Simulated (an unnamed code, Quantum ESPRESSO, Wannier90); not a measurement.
# zigzag Sb chain, bond 2.75 Å, width 0.8 Å: Wannier functions and conductance, part 2 of 5

How many channels does the wire offer, and does a small Wannier basis get them right? The wire: zigzag Sb chain, bond 2.75 Å, width 0.8 Å.

Quantum ESPRESSO 7.5 and Wannier90 3.1.0; plane-wave DFT, LDA, GBRV ultrasoft pseudopotentials; cross-check by the unnamed code with PAW datasets.

So far. Step 2 (Self-consistent run): The run needed 13 iterations to bring the estimated error under 1e-07 Ry; the largest force on any atom, held or free, is 0.09 eV/Å.

## 4. Neighbour list from wannier90 -pp

Level of this step: maximally localised Wannier functions and ballistic conductance; plane-wave DFT, LDA, GBRV ultrasoft pseudopotentials (Wannier90).

The .win file sets projections and windows: states in the frozen window are kept exactly, the outer window gives room to disentangle.

The input, wan.win:

```
num_wann = 8
num_bands = 29
num_iter = 200
num_print_cycles = 20
conv_tol = 1e-8
conv_window = 5
guiding_centres = true
dis_num_iter = 1500
dis_conv_tol = 1e-8
dis_win_min = -13.6517
dis_win_max = 6.3483
dis_froz_max = -1.1517
search_shells = 120
fermi_energy = -2.6517

transport = true
transport_mode = bulk
one_dim_axis = z
dist_cutoff = 15.69
dist_cutoff_mode = one_dim
tran_win_min = -4.0
tran_win_max = 2.0
tran_energy_step = 0.02

bands_plot = true
bands_num_points = 96
begin kpoint_path
G 0.0 0.0 0.0 Z 0.0 0.0 0.5
end kpoint_path

begin projections
Sb:s;p
end projections

begin unit_cell_cart
ang
  9.0000000000 0.0000000000 0.0000000000
  0.0000000000 8.0000000000 0.0000000000
  0.0000000000 0.0000000000 5.2621288468
end unit_cell_cart

begin atoms_frac
  Sb -0.0444444444 0.0000000000 0.0000000000
  Sb 0.0444444444 0.0000000000 0.5000000000
end atoms_frac

mp_grid = 1 1 6
begin kpoints
  0.0 0.0 0.0000000000
  0.0 0.0 0.1666666667
  0.0 0.0 0.3333333333
  0.0 0.0 0.5000000000
  0.0 0.0 0.6666666667
  0.0 0.0 0.8333333333
end kpoints
```

The run is started by

```sh
$ OMP_NUM_THREADS=1 wannier90.x -pp wan > wan.pp.log
```

Log:

```text
+---------------------------------------------------+
             |                                                   |
             |                   WANNIER90                       |
             |                                                   |
             +---------------------------------------------------+
             |                                                   |
             |        Welcome to the Maximally-Localized         |
             |        Generalized Wannier Functions code         |
             |                             |
             |                                                   |
             |                                                   |
             |  Wannier90 Developer Group:                       |
             |    Giovanni Pizzi    (EPFL)                       |
             |    Valerio Vitale    (Cambridge)                  |
             |    David Vanderbilt  (Rutgers University)         |
             |    Nicola Marzari    (EPFL)                       |
             |    Ivo Souza         (Universidad del Pais Vasco) |
             |    Arash A. Mostofi  (Imperial College London)    |
             |    Jonathan R. Yates (University of Oxford)       |
             |                                                   |
             |  For the full list of Wannier90 3.x authors,      |
             |  please check the code documentation and the      |
             |  README on the GitHub page of the code            |
             |                                                   |
             |                                                   |
             |  Please cite                                      |
             |                                                   |
             |  [ref] "Wannier90 as a community code:            |
             |        new features and applications",            |
             |        G. Pizzi et al., J. Phys. Cond. Matt. 32,  |
             |        165902 (2020).                             |
             |            |
             |                                                   |
             |  in any publications arising from the use of      |
             |  this code. For the method please cite            |
             |                                                   |
             |  [ref] "Maximally Localized Generalised Wannier   |
             |         Functions for Composite Energy Bands"     |
             |         N. Marzari and D. Vanderbilt              |
             |         Phys. Rev. B 56 12847 (1997)              |
             |                                                   |
             |  [ref] "Maximally Localized Wannier Functions     |
             |         for Entangled Energy Bands"               |
             |         I. Souza, N. Marzari and D. Vanderbilt    |
             |         Phys. Rev. B 65 035109 (2001)             |
             |                                                   |
             |                                                   |
             | Copyright (c) 1996-2020                           |
             |        The Wannier90 Developer Group and          |
             |        individual contributors                    |
             |                                                   |
             |      Release: 3.1.0        5th March    2020      |
             |                                                   |
             | This program is free software; you can            |
             | redistribute it and/or modify it under the terms  |
             | of the GNU General Public License as published by |
             | the Free Software Foundation; either version 2 of |
             | the License, or (at your option) any later version|
             |                                                   |
             | This program is distributed in the hope that it   |
             | will be useful, but WITHOUT ANY WARRANTY; without |
             | even the implied warranty of MERCHANTABILITY or   |
             | FITNESS FOR A PARTICULAR PURPOSE. See the GNU     |
             | General Public License for more details.          |
             |                                                   |
             | You should have received a copy of the GNU General|
             | Public License along with this program; if not,   |
             | write to the Free Software Foundation, Inc.,      |
             | 675 Mass Ave, Cambridge, MA 02139, USA.           |
             |                                                   |
             +---------------------------------------------------+
[date or host left out]
             +---------------------------------------------------+

 ******************************************************************************
 * -> Using CODATA 2006 constant values                                       *
 *    (                      *
 * -> Using Bohr value from CODATA                                            *
 ******************************************************************************

 Running in serial (with parallel executable)

                                    ------
                                    SYSTEM
                                    ------

                              Lattice Vectors (Ang)
                    a_1     9.000000   0.000000   0.000000
                    a_2     0.000000   8.000000   0.000000
                    a_3     0.000000   0.000000   5.262129

                   Unit Cell Volume:     378.87328  (Ang^3)

                        Reciprocal-Space Vectors (Ang^-1)
                    b_1     0.698132   0.000000   0.000000
                    b_2     0.000000   0.785398   0.000000
                    b_3     0.000000   0.000000   1.194039

 *----------------------------------------------------------------------------*
 |   Site       Fractional Coordinate          Cartesian Coordinate (Ang)     |
 +----------------------------------------------------------------------------+
 | Sb   1  -0.04444   0.00000   0.00000   |   -0.40000   0.00000   0.00000    |
 | Sb   2   0.04444   0.00000   0.50000   |    0.40000   0.00000   2.63106    |
 *----------------------------------------------------------------------------*
                                ------------
                                K-POINT GRID
                                ------------

             Grid size =  1 x  1 x  6      Total points =    6

 *---------------------------------- MAIN ------------------------------------*
 |  Number of Wannier Functions               :                 8             |
[...]
|  Use phases for initial projections        :                 F             |
 |  Iterations before starting guiding centres:                 0             |
 |  Iterations between using guiding centres  :                 1             |
 *----------------------------------------------------------------------------*
 *------------------------------- DISENTANGLE --------------------------------*
 |  Using band disentanglement                :                 T             |
 |  Total number of iterations                :              1500             |
 |  Mixing ratio                              :             0.500             |
 |  Convergence tolerence                     :         1.000E-08             |
 |  Convergence window                        :                 3             |
 *----------------------------------------------------------------------------*
 *-------------------------------- PLOTTING ----------------------------------*
 |  Plotting interpolated bandstructure       :                 T             |
 |   Number of K-path sections                :                 1             |
 |   Divisions along first K-path section     :                96             |
 |   Output format                            :           gnuplot             |
 |   Output mode                              :               s-k             |
 *----------------------------------------------------------------------------*
 |   K-space path sections:                                                   |
 |    From: G       0.000  0.000  0.000     To: Z       0.000  0.000  0.500   |
 *----------------------------------------------------------------------------*
 *------------------------------- TRANSPORT ----------------------------------*
 |  Transport mode                            :              bulk             |
 |   Hamiltonian from external files          :                 F             |
 |   System extended in                       :                 z             |
 |   Centre of the unit cell to which WF are translated (fract. coords):      |
 |                                       0.000000,    0.000000,    0.000000   |
 |  Fermi energy (eV)                         :            -2.652             |
 *----------------------------------------------------------------------------*

 *---------------------------------- K-MESH ----------------------------------*
 +----------------------------------------------------------------------------+
 |                    Distance to Nearest-Neighbour Shells                    |
 |                    ------------------------------------                    |
 |          Shell             Distance (Ang^-1)          Multiplicity         |
 |          -----             -----------------          ------------         |
 |             1                   0.199006                      2            |
 |             2                   0.398013                      2            |
 |             3                   0.597019                      2            |
 |             4                   0.698132                      2            |
 |             5                   0.725942                      4            |
 |             6                   0.785398                      2            |
 |             7                   0.796026                      2            |
 |             8                   0.803618                      4            |
 |             9                   0.810218                      4            |
 |            10                   0.880491                      4            |
 |            11                   0.918597                      4            |
 |            12                   0.986551                      4            |
 |            13                   0.995032                      2            |
 |            14                   1.050827                      4            |
 |            15                   1.058794                      4            |
 |            16                   1.069505                      8            |
[...]
|           113                   2.457446                      4            |
 |           114                   2.465491                      8            |
 |           115                   2.482474                      8            |
 |           116                   2.487028                      4            |
 |           117                   2.488032                      4            |
 |           118                   2.489469                      8            |
 |           119                   2.513914                      4            |
 |           120                   2.515366                      4            |
 +----------------------------------------------------------------------------+
 | The b-vectors are chosen automatically                                     |
 | SVD found small singular value, Rejecting this shell and trying the next   |
 | The following shells are used:   1,  4,  6                                 |
 +----------------------------------------------------------------------------+
 |                        Shell   # Nearest-Neighbours                        |
 |                        -----   --------------------                        |
 |                          1               2                                 |
 |                          4               2                                 |
 |                          6               2                                 |
 +----------------------------------------------------------------------------+
 | Completeness relation is fully satisfied [Eq. (B1), PRB 56, 12847 (1997)]  |
 +----------------------------------------------------------------------------+
 |                  b_k Vectors (Ang^-1) and Weights (Ang^2)                  |
 |                  ----------------------------------------                  |
 |            No.         b_k(x)      b_k(y)      b_k(z)        w_b           |
 |            ---        --------------------------------     --------        |
 |             1         0.000000    0.000000    0.199006    12.625126        |
 |             2         0.000000    0.000000   -0.199006    12.625126        |
 |             3         0.698132    0.000000    0.000000     1.025877        |
 |             4        -0.698132    0.000000    0.000000     1.025877        |
 |             5         0.000000    0.785398    0.000000     0.810569        |
 |             6         0.000000   -0.785398    0.000000     0.810569        |
 +----------------------------------------------------------------------------+
 |                           b_k Directions (Ang^-1)                          |
 |                           -----------------------                          |
 |            No.           x           y           z                         |
 |            ---        --------------------------------                     |
 |             1         0.000000    0.000000    0.199006                     |
 |             2         0.698132    0.000000    0.000000                     |
 |             3         0.000000    0.785398    0.000000                     |
 +----------------------------------------------------------------------------+

 *============================================================================*

 Starting a new Wannier90 calculation ...

 Exiting... wan.nnkp written.
```

## 5. Overlaps and projections

pw2wannier90.x computes the overlaps between neighbouring k-points and the projections.

The input, wan.p2w.in:

```
&inputpp
  prefix = 'nscf'
  outdir = './out'
  seedname = 'wan'
  write_mmn = .true.
  write_amn = .true.
  write_unk = .false.
/
```

The run is started by

```sh
$ OMP_NUM_THREADS=1 mpirun -n 2 pw2wannier90.x -in wan.p2w.in > wan.p2w.out
```

Log:

```text
[banner, memory and clock lines left out]
Program PW2WANNIER v.7.5 starts

          URL

     Reading nscf_save data

     ./out/nscf.save/

     IMPORTANT: XC functional enforced from input :
     Exchange-correlation= PZ
                           (   1   1   0   0   0   0   0)
     Any further DFT definition will be discarded
     Please, verify this is what you really want

     negative rho (up, down):  9.605E-05 0.000E+00
     Reading collected, re-writing distributed wavefunctions

      Spin CASE ( default = unpolarized )

  Wannier mode is: standalone

  -----------------
  *** Reading nnkp
  -----------------

  Checking info from wannier.nnkp file

  - Real lattice is ok
  - Reciprocal lattice is ok
  - K-points are ok
  - Number of wannier functions is ok (  8)
  - All guiding functions are given

  Projections:
   -0.044440    0.000000    0.000000  0  1  1    1.000000
   -0.044440    0.000000    0.000000  1  1  1    1.000000
   -0.044440    0.000000    0.000000  1  2  1    1.000000
   -0.044440    0.000000    0.000000  1  3  1    1.000000
    0.044440    0.000000    0.292340  0  1  1    1.000000
    0.044440    0.000000    0.292340  1  1  1    1.000000
    0.044440    0.000000    0.292340  1  2  1    1.000000
    0.044440    0.000000    0.292340  1  3  1    1.000000

  Reading data about k-point neighbours

  All neighbours are found

  Opening pp-files

  *** Compute  A projections

  Number of local k points =        6
       1       2       3       4       5       6
  AMN calculated

  ---------------
  *** Compute  M
  ---------------

  Number of local k points =        6
       1       2       3       4       5       6
  MMN calculated

  *** Orbital terms are not computed

  *** SHC terms are not computed

  ----------------
  *** Write bands
  ----------------

  *** Plot info is not printed

  *** Parity info is not printed

  ------------
  *** Stop pp
  ------------

     Internal routines:
```

The job ended (2 MPI ranks).

[end of part 2 of 5]

[Logs are printed without paths, hosts, clocks, repeated set-up lines and the standing remarks that a program may print on its own settings, such as how far it seeks lower states.]

[Hosts, paths, dates, database ids (printed as entryN), source tags and the programs' standing remarks are cut or masked in the printed files.]

[Maps of the electrostatic potential energy from the unnamed code leave out the sawtooth potential of an applied field or a dipole correction, so their vacuum need not be flat; planar profiles and work functions include it.]
